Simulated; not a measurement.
# Cl-GeGe-Cl chair bilayer (AA) in a perpendicular field, part 2 of 4

What dipole does a perpendicular field induce in the Cl-GeGe-Cl chair bilayer (AA), and does the gap follow? A positive field points along +c.

Plane-wave DFT, PBE-D3(BJ), built-in PAW.

So far. Step 2 (Relaxation): The lattice constant a goes from 3.960 to 4.145 Å.

## 3. Single point, field 0, start network

A sawtooth potential applies the field, turning back in the middle of the vacuum. With the dipole correction the typed value is the field outside the slab. The induced dipole is small, so the SCF threshold is tight.

The cell differs from the one that the last finished run ended in (c 58.180 → 30.901 Å).

Input file input.yaml:

```yaml
crystal:
  lattice:
    - [4.1452585707, 0.0, 0.0]
    - [-2.0726292853, 3.5898992275, 0.0]
    - [0.0, 0.0, 30.9007556418]
  atoms:
    - { symbol: Cl, position: [0.6666666667, 0.3333333333, 0.2912550134] }
    - { symbol: Ge, position: [0.6666666667, 0.3333333333, 0.361769521] }
    - { symbol: Ge, position: [0.3333333333, 0.6666666667, 0.3841627851] }
    - { symbol: Cl, position: [0.3333333333, 0.6666666667, 0.4546693962] }
    - { symbol: Cl, position: [0.6666666667, 0.3333333333, 0.5453306038] }
    - { symbol: Ge, position: [0.6666666667, 0.3333333333, 0.6158372149] }
    - { symbol: Ge, position: [0.3333333333, 0.6666666667, 0.638230479] }
    - { symbol: Cl, position: [0.3333333333, 0.6666666667, 0.7087449866] }
kpoints:
  mp_grid: { grid: [12, 12, 1] }
  band_path:
    path: [[0, 0, 0], [0.5, 0, 0], [0.33333333, 0.33333333, 0], [0, 0, 0]]
    npoints: 16
hamiltonian:
  xc: pbe
  dispersion: d3bj
scf:
  occupations: { method: fermi_dirac, width: 0.02585 }
  convergence: { dr2_threshold: 1.0e-10 }
efield:
  axis: 3
  dipole_correction: true
  ramp_position: 0.97
  ramp_width: 0.06
  amplitude: 0
output:
  dos: { projected: true, e_range: [-6, 5] }
  bader: true
  write_potential: true
  write_density: true
  volumetric_format: npy
  elf: true
```

Run with:

```console
dft run input.yaml --threads 4 --pin off --max-ram 6144MiB --backend cpu --events-out ev --progress --plain --runs-dir out
```

Numbers of over 12 decimals in the logs are rounded to 6 here.

Log:

```text
[...]
Crystal: 8 atoms, lattice volume = 459.836 Å³
Basis set: ecut = 420 eV, 8863 PW (Γ)
Bands: 51, of which v1, the nominal top of the filled ones, is band 42 counted from 1 (41 counted from 0)
Symmetry: 6 space group operations
k-points: 19 of 144 (time reversal used)
[...]
SCF iter   1: F=—  HF=-21503.689870 eV  |F-HF|=—  |Δ(HF+E_count)|=         —  Δρ=1.54e-3  dr2=3.18e-2  ethr=1.77e-3  p=0.000 e·Å  D=6.69e-14 V/Å  ΔV_dip=-0.00 eV  dr2_dipole=3.13e-8  V_vac-E_F(+/−)=6.36/6.36 eV  ⟨swp⟩=7.5  Hψ=3971  notcnv=0  defer=1
efield: sawtooth ramp at fractional position 0.9700 (set: `efield.ramp_position`, or a place that a band, a saddle search or an elastic batch's reference lends), width 0.0600; the density the first Hamiltonian is built on has a dipole p = 0.000 e·Å; the dipole correction subtracts the counter field D = 6.69e-14 V/Å, which shifts the + side's vacuum level by -0.00 eV against the − side's; the planar-averaged density in the ramp window peaks in size at 6.5e-6 e/Å³
[...]
SCF iter   2: F=—  HF=-21503.702496 eV  |F-HF|=—  |Δ(HF+E_count)|=   1.26e-2  Δρ=1.97e-3  dr2=9.77e-2  ethr=3.79e-5  p=-0.000 e·Å  D=-1.63e-5 V/Å  ΔV_dip=0.00 eV  dr2_dipole=1.18e-8  V_vac-E_F(+/−)=5.74/5.74 eV  ⟨swp⟩=3.6  Hψ=2145  notcnv=0  defer=71
[...]
SCF iter  11: F=-21503.683717 eV  HF=-21503.683717 eV  |F-HF|=1.20e-10  |Δ(HF+E_count)|=  3.09e-10  Δρ=7.63e-8  dr2=3.16e-11  ethr=1.00e-12  p=-0.000 e·Å  D=-6.84e-8 V/Å  ΔV_dip=0.00 eV  dr2_dipole=3.44e-13  V_vac-E_F(+/−)=6.08/6.08 eV  ⟨swp⟩=10.9  Hψ=2880  notcnv=0
SCF 1 converged in 11 iterations: F = -21503.683717 eV  dr2 = 3.16e-11
[...]
NSCF: frozen V_eff on 49 k-points
efield: sawtooth ramp at fractional position 0.9700 (kept from the solve that this one continues, or follows in the run), width 0.0600; the density the first Hamiltonian is built on has a dipole p = -0.000 e·Å; the dipole correction subtracts the counter field D = -6.84e-8 V/Å, which shifts the + side's vacuum level by +0.00 eV against the − side's; the planar-averaged density in the ramp window peaks in size at 5.3e-6 e/Å³
[...]
SCF converged after 11 iterations
Free energy (F): -21503.683717 eV
[...]
Internal energy: -21503.683399 eV  (E = F + TS)
E sigma→0 (E₀):  -21503.683558 eV
Entropy (-TS):   -0.000318 eV (-0.040 meV/atom)
Fermi energy:    -1.368417 eV
Dipole field:    D = 0.000000 V/Å  (p = 0.000001 e·Å, saw-weighted, corrected)
Work function:   Φ+ = 6.0776 eV   Φ− = 6.0776 eV
Levels:          The Fermi level and band energies are counted from a zero that moves with the ramp; work functions are not
[...]
--- Band table (eV; the first three rows and the last of 19) ---
  k-point 0: bands = [... 38 lower, -1.4848, -1.4848, -1.4526, -1.4526, -1.2997, -1.2839, 0.4277, 0.8314, ... 5 higher]
  k-point 1: bands = [... 38 lower, -2.3255, -2.3068, -1.5901, -1.5531, -0.3605, -0.3419, 0.5091, 0.8756, ... 5 higher]
  k-point 2: bands = [... 38 lower, -3.0025, -2.9369, -1.8269, -1.7771, 0.3045, 0.3330, 0.7208, 0.9983, ... 5 higher]
  k-point 18: bands = [... 38 lower, -3.7702, -3.7702, -3.2592, -3.0840, 2.1782, 2.1782, 2.3630, 2.3630, ... 5 higher]
--- Bader charges: 8 sites ---
  site symbol  charge [e]  shift [e]
     0     Cl     -0.4944     0.0025
     1     Ge      0.4941     0.0025
     2     Ge      0.4927     0.0025
     3     Cl     -0.4923     0.0025
     4     Cl     -0.4923     0.0025
     5     Ge      0.4927     0.0025
     6     Ge      0.4941     0.0025
     7     Cl     -0.4944     0.0025
  estimated error of the sums over rays = 2.2e-4 e
```

Elapsed: 28 s, on 4 threads of Intel Xeon 6975P-C (Granite Rapids), shared host; peak memory 1.3 GiB; 1.8 min of CPU time.

This step gave:

- energy at zero smearing: -21503.6836 eV
- dipole along the normal: 1.15e-6 e·Å
- gap along the path: 0.1529 eV
- smallest direct gap along the path: 0.1529 eV
- ionisation energy, upper face: 6.162 eV
- electron affinity, upper face: 6.009 eV
- gap, the smaller of path and mesh: 0.1529 eV

Running mean over a fixed 2.7 Å (it still follows the layers) of the planar mean; the ramp of the sawtooth is left out. Electron's electrostatic potential energy less the Fermi level against z:

z (Å), electron's electrostatic potential energy less the Fermi level (eV) and a bar from the least value:
```
        4       6.08 ##############################
        5       6.08 ##############################
        6       6.07 ##############################
        7       5.75 #############################
        8       3.32 ######################
        9       1.76 #################
       10      -1.43 ########
       11      -3.90 #
       12      -3.99 
       13      -1.61 #######
       14       1.60 #################
       15       2.59 ####################
       16       2.53 ####################
       17       1.38 ################
       18      -1.93 #######
       19      -4.15 
       20      -3.72 #
       21      -1.08 #########
       22       1.93 ##################
       23       3.57 #######################
       24       5.84 #############################
       25       6.07 ##############################
       26       6.08 ##############################
       27       6.08 ##############################
```

The density of states has structure finer than the step of the table below, so its rows give means over 0.25 eV, whole bins alone (the curve runs from -6 to 2.05 eV). Peaks (eV: height): -4.260: 13.5, -4.130: 12.8, -4.040: 15.1, -3.820: 18.2, -2.970: 22.9, -2.440: 31.9, -2.360: 23.9.

The density of states by energy, zero at the Fermi level of the run, which the smearing sets inside the gap; means over each step:

energy (eV), density of states (states/eV a cell) and a bar:
```
    -5.75        0.2 
    -5.50        0.0 
    -5.25        0.0 
    -5.00        0.0 
    -4.75        0.0 
    -4.50        2.9 #####
    -4.25        8.4 #############
    -4.00        9.9 ###############
    -3.75        9.4 ###############
    -3.50        5.8 #########
    -3.25        5.5 #########
    -3.00        7.5 ############
    -2.75       10.9 #################
    -2.50       19.2 ##############################
    -2.25       10.8 #################
    -2.00        2.1 ###
    -1.75        2.5 ####
    -1.50        3.4 #####
    -1.25        3.7 ######
    -1.00        4.3 #######
    -0.75        2.3 ####
    -0.50        1.5 ##
    -0.25        1.1 ##
     0.00        0.1 
     0.25        0.0 
     0.50        0.1 
     0.75        0.1 
     1.00        0.2 
     1.25        0.4 #
     1.50        1.7 ###
     1.75        3.3 #####
```

Projected DOS per atom over height of the atomic layer and energy from the Fermi level. Layers: Cl Ge Ge Cl Cl Ge Ge Cl from below.

Ten even steps from '_' (0.00 states/eV) to '@' (4.46 states/eV), each cell a mean:
```
__....____....__
________________
________________
________________
________________
________________
________________
________________
................
..____....____..
..____________..
::____::::____::
@@____@@@@____@@
==____====____==
................
::....::::....::
--::::----::::--
......::::......
________________
________________
________________
________________
```
Columns: height of the atomic layer (Å) from 9 to 21.9 (not evenly spaced); rows upwards: energy from the Fermi level (eV) from -5.96 to 2.05.

Electronic bands along the path, in eV, zero at the Fermi level of the run, which the smearing sets inside the gap:

```
  point  band 39  band 40  band 41  band 42  band 43  band 44  band 45  band 46
      Γ    -0.12    -0.12    -0.08    -0.08     0.07     0.08     1.80     2.20
halfway    -2.09    -1.98    -0.71    -0.64     1.69     1.74     2.38     2.56
      M    -2.50    -2.36    -1.06    -0.96     1.29     1.36     3.22     3.23
halfway    -2.44    -2.41    -1.58    -1.44     2.71     2.83     3.49     3.51
      K    -2.40    -2.40    -1.89    -1.72     3.55     3.55     3.73     3.73
halfway    -2.14    -2.04    -1.11    -1.02     2.52     2.59     2.90     2.92
      Γ    -0.12    -0.12    -0.08    -0.08     0.07     0.08     1.80     2.20
```

Electrostatic potential energy in the ca plane at fractional y = 0.333, with atoms of Cl and Ge within 0.2 Å of it. With pseudopotentials it is smooth inside the atoms' cores, unlike the true potential.

Values in eV, 6 rows by 16 columns, each cell a mean:
```
  5   5   5   5   5   4  -2  -6  -5 -13  -1   3   4   4  -4  -5
  5   5   5   5   5   3 -25 -37 -20 -39  -6   3   4   3 -31 -32
  5   5   5   5   5   4 -20 -30 -17 -34  -5   3   4   3 -25 -26
  5   5   5   5   5   4   2   0  -2  -7   0   3   4   4   1   0
  5   5   5   5   5   5   5   4   2  -1  -1   2   3   4   5   4
  5   5   5   5   5   5   4   4   2  -1  -1   2   3   4   4   4
```
Columns run along c (16.0 Å, from fractional 0.07 to 0.59 of the cell; values clipped at the 3rd and 97th percentile), rows up along a (4.1 Å). Atoms in or near the plane, at fractional coordinates: Cl at (0.29, 0.67), Ge at (0.36, 0.67), Cl at (0.55, 0.67).

Valence density in the ca plane at fractional y = 0.333, with atoms of Cl and Ge within 0.2 Å of it. It is the smooth field of the valence electrons, not physical close to the nuclei.

Ten steps, logarithmic in the rise over the least value, from '0' (0 e/Å³) to '9' (39 e/Å³), each cell a mean:
```
00000000000000000011100011110000000000001110
00000000000000000123221123210000000000023321
00000000000000001233332258621000000000133332
00000000000000001231232279831000000000132133
00000000000000000233321257521000000000123332
00000000000000000122211122210000000000012221
00000000000000000011100001110000000000001110
00000000000000000000000000110000000000000000
00000000000000000000000000000000010000000000
00000000000000000000000000000000000000000000
00000000000000000000000000100000000000000000
```
Columns run along c (16.0 Å, from fractional 0.07 to 0.59 of the cell), rows up along a (4.1 Å). Atoms in or near the plane, at fractional coordinates: Cl at (0.29, 0.67), Ge at (0.36, 0.67), Cl at (0.55, 0.67).

ELF in the ca plane at fractional y = 0.333, with atoms of Cl and Ge within 0.2 Å of it. It is the smooth field of the valence electrons, not physical close to the nuclei.

Values, 6 rows by 16 columns, each cell a mean:
```
0.00 0.00 0.00 0.00 0.01 0.21 0.78 0.77 0.33 0.50 0.35 0.11 0.22 0.12 0.79 0.71
0.00 0.00 0.00 0.00 0.01 0.30 0.78 0.64 0.39 0.13 0.31 0.01 0.01 0.28 0.75 0.67
0.00 0.00 0.00 0.00 0.01 0.29 0.82 0.74 0.39 0.21 0.32 0.02 0.02 0.25 0.81 0.74
0.00 0.00 0.00 0.00 0.00 0.16 0.70 0.67 0.28 0.58 0.35 0.19 0.37 0.08 0.69 0.61
0.00 0.00 0.00 0.00 0.00 0.01 0.09 0.09 0.10 0.50 0.31 0.45 0.74 0.14 0.08 0.08
0.00 0.00 0.00 0.00 0.00 0.03 0.24 0.23 0.13 0.55 0.32 0.41 0.69 0.11 0.22 0.20
```
Columns run along c (16.0 Å, from fractional 0.07 to 0.59 of the cell), rows up along a (4.1 Å). Atoms in or near the plane, at fractional coordinates: Cl at (0.29, 0.67), Ge at (0.36, 0.67), Cl at (0.55, 0.67).

The gap is 0.15 eV, with the valence edge 6.16 eV and the conduction edge 6.01 eV under the upper vacuum level.

## 4. Single point, field 0.1 V/Å

Edit input.yaml of step 3 so:

```diff
@@ -28,8 +28,6 @@
   dipole_correction: true
-  ramp_position: 0.97
-  ramp_width: 0.06
-  amplitude: 0
+  ramp_position: 0.9586
+  ramp_width: 0.0828
+  amplitude: 0.1
 output:
-  dos: { projected: true, e_range: [-6, 5] }
-  bader: true
   write_potential: true
@@ -37,2 +35 @@
   volumetric_format: npy
-  elf: true
```

Log:

```text
[...]
Crystal: 8 atoms, lattice volume = 459.836 Å³
Basis set: ecut = 420 eV, 8863 PW (Γ)
Bands: 51, of which v1, the nominal top of the filled ones, is band 42 counted from 1 (41 counted from 0)
Symmetry: 6 space group operations
k-points: 19 of 144 (time reversal used)
[...]
k-point 0: bands = [... 38 lower, -1.5256, -1.5256, -1.4113, -1.4113, -1.3445, -1.2378, 0.4178, 0.8406, ... 5 higher]
  k-point 1: bands = [... 38 lower, -2.3727, -2.2589, -1.6294, -1.5133, -0.4045, -0.2970, 0.4985, 0.8856, ... 5 higher]
  k-point 2: bands = [... 38 lower, -3.0365, -2.9020, -1.8627, -1.7408, 0.2643, 0.3739, 0.7076, 1.0110, ... 5 higher]
  k-point 18: bands = [... 38 lower, -3.7706, -3.7364, -3.2768, -3.0655, 2.1534, 2.1680, 2.3706, 2.3899, ... 5 higher]
[key lines of the parts left out:]
SCF converged after 13 iterations
Free energy (F): -21503.688821 eV
Fermi energy:    -1.365509 eV
Dipole field:    D = 0.040471 V/Å  (p = 0.102846 e·Å, saw-weighted, corrected)
```

The job ended after 12 s (4 threads; peak memory 1.2 GiB; 47 s of CPU time).

The dipole is 0.103 e·Å, and the gap 0.067 eV.

## 5. Atoms held, field -0.1 V/Å

Edit input.yaml of step 4 so:

```diff
@@ -30,3 +30,3 @@
   ramp_width: 0.0828
-  amplitude: 0.1
+  amplitude: -0.1
 output:
```

Log:

```text
[...]
Crystal: 8 atoms, lattice volume = 459.836 Å³
Basis set: ecut = 420 eV, 8863 PW (Γ)
Bands: 51, of which v1, the nominal top of the filled ones, is band 42 counted from 1 (41 counted from 0)
Symmetry: 6 space group operations
k-points: 19 of 144 (time reversal used)
[...]
k-point 0: bands = [... 38 lower, -1.5256, -1.5256, -1.4113, -1.4113, -1.3445, -1.2378, 0.4178, 0.8406, ... 5 higher]
  k-point 1: bands = [... 38 lower, -2.3727, -2.2589, -1.6294, -1.5133, -0.4045, -0.2970, 0.4985, 0.8856, ... 5 higher]
  k-point 2: bands = [... 38 lower, -3.0365, -2.9020, -1.8627, -1.7408, 0.2643, 0.3739, 0.7076, 1.0110, ... 5 higher]
  k-point 18: bands = [... 38 lower, -3.7706, -3.7364, -3.2768, -3.0655, 2.1534, 2.1680, 2.3706, 2.3899, ... 5 higher]
[key lines of the parts left out:]
SCF converged after 13 iterations
Free energy (F): -21503.688821 eV
Fermi energy:    -1.365509 eV
Dipole field:    D = -0.040471 V/Å  (p = -0.102846 e·Å, saw-weighted, corrected)
```

Run time: 12 s. Hardware: 4 threads; peak memory 1.2 GiB.

The dipole is -0.103 e·Å, and the gap 0.067 eV.

## 6. Atoms held, field 0.2 V/Å

Edit input.yaml of step 5 so:

```diff
@@ -30,3 +30,3 @@
   ramp_width: 0.0828
-  amplitude: -0.1
+  amplitude: 0.2
 output:
```

Log:

```text
[...]
Crystal: 8 atoms, lattice volume = 459.836 Å³
Basis set: ecut = 420 eV, 8863 PW (Γ)
Bands: 51, of which v1, the nominal top of the filled ones, is band 42 counted from 1 (41 counted from 0)
Symmetry: 6 space group operations
k-points: 19 of 144 (time reversal used)
[...]
k-point 0: bands = [... 38 lower, -1.5612, -1.5612, -1.3776, -1.3750, -1.3750, -1.2027, 0.3985, 0.8576, ... 5 higher]
  k-point 1: bands = [... 38 lower, -2.4104, -2.2200, -1.6651, -1.4769, -0.4378, -0.2621, 0.4779, 0.9040, ... 5 higher]
  k-point 2: bands = [... 38 lower, -3.0745, -2.8620, -1.8983, -1.7046, 0.2310, 0.4081, 0.6836, 1.0334, ... 5 higher]
  k-point 18: bands = [... 38 lower, -3.7582, -3.6910, -3.3046, -3.0356, 2.1180, 2.1468, 2.3900, 2.4252, ... 5 higher]
[key lines of the parts left out:]
SCF converged after 13 iterations
Free energy (F): -21503.704392 eV
Fermi energy:    -1.355828 eV
Dipole field:    D = 0.082133 V/Å  (p = 0.208718 e·Å, saw-weighted, corrected)
```

Run time: 12 s. Hardware: 4 threads; peak memory 1.2 GiB; 48 s of CPU time.

The dipole is 0.209 e·Å.

## 7. Atoms held, field -0.2 V/Å

Edit input.yaml of step 6 so:

```diff
@@ -30,3 +30,3 @@
   ramp_width: 0.0828
-  amplitude: 0.2
+  amplitude: -0.2
 output:
```

Log:

```text
[...]
Crystal: 8 atoms, lattice volume = 459.836 Å³
Basis set: ecut = 420 eV, 8863 PW (Γ)
Bands: 51, of which v1, the nominal top of the filled ones, is band 42 counted from 1 (41 counted from 0)
Symmetry: 6 space group operations
k-points: 19 of 144 (time reversal used)
[...]
k-point 0: bands = [... 38 lower, -1.5612, -1.5612, -1.3776, -1.3750, -1.3750, -1.2027, 0.3985, 0.8576, ... 5 higher]
  k-point 1: bands = [... 38 lower, -2.4104, -2.2200, -1.6651, -1.4769, -0.4378, -0.2621, 0.4779, 0.9040, ... 5 higher]
  k-point 2: bands = [... 38 lower, -3.0745, -2.8620, -1.8983, -1.7046, 0.2310, 0.4081, 0.6836, 1.0334, ... 5 higher]
  k-point 18: bands = [... 38 lower, -3.7582, -3.6910, -3.3046, -3.0356, 2.1180, 2.1468, 2.3900, 2.4252, ... 5 higher]
[key lines of the parts left out:]
SCF converged after 13 iterations
Free energy (F): -21503.704392 eV
Fermi energy:    -1.355828 eV
Dipole field:    D = -0.082133 V/Å  (p = -0.208718 e·Å, saw-weighted, corrected)
```

Wall time 12 s (4 threads); peak memory 1.2 GiB; 48 s of CPU time.

The dipole is -0.209 e·Å.

## 8. Atoms held, field 0.35 V/Å

Edit input.yaml of step 7 so:

```diff
@@ -28,6 +28,8 @@
   dipole_correction: true
-  ramp_position: 0.9586
-  ramp_width: 0.0828
-  amplitude: -0.2
+  ramp_position: 0.9396
+  ramp_width: 0.1208
+  amplitude: 0.35
 output:
+  dos: { projected: true, e_range: [-6, 5] }
+  bader: true
   write_potential: true
@@ -35 +37,2 @@
   volumetric_format: npy
+  elf: true
```

Log:

```text
[...]
Crystal: 8 atoms, lattice volume = 459.836 Å³
Basis set: ecut = 420 eV, 8863 PW (Γ)
Bands: 51, of which v1, the nominal top of the filled ones, is band 42 counted from 1 (41 counted from 0)
Symmetry: 6 space group operations
k-points: 19 of 144 (time reversal used)
[...]
--- Bader charges: 8 sites ---
  site symbol  charge [e]  shift [e]
     0     Cl     -0.5142     0.0025
     1     Ge      0.4875     0.0025
     2     Ge      0.4941     0.0025
     3     Cl     -0.4833     0.0025
     4     Cl     -0.5009     0.0025
     5     Ge      0.4908     0.0026
     6     Ge      0.4998     0.0025
     7     Cl     -0.4739     0.0025
  estimated error of the sums over rays = 2.3e-4 e
[key lines of the parts left out:]
SCF converged after 14 iterations
Free energy (F): -21503.747252 eV
Fermi energy:    -1.264672 eV
Dipole field:    D = 0.141277 V/Å  (p = 0.359015 e·Å, saw-weighted, corrected)
```

Wall time 29 s (4 threads); peak memory 1.3 GiB; 1.9 min of CPU time.

The dipole is 0.359 e·Å.

(Part 2 of 4 ends here.)

[Logs are printed without paths, hosts, clocks, repeated set-up lines and the standing remarks that a program may print on its own settings, such as how far it seeks lower states.]

[Hosts, paths, dates, database ids (printed as entryN), source tags and the programs' standing remarks are cut or masked in the printed files.]

[Maps of the electrostatic potential energy from the program leave out the sawtooth potential of an applied field or a dipole correction, so their vacuum need not be flat; planar profiles and work functions include it.]

[The density of states shown here was stored with 400 of the rows of the run's finer table, so its peaks can read low, often by over a quarter, or be missed, and its means over a window can be off by a tenth or more.]
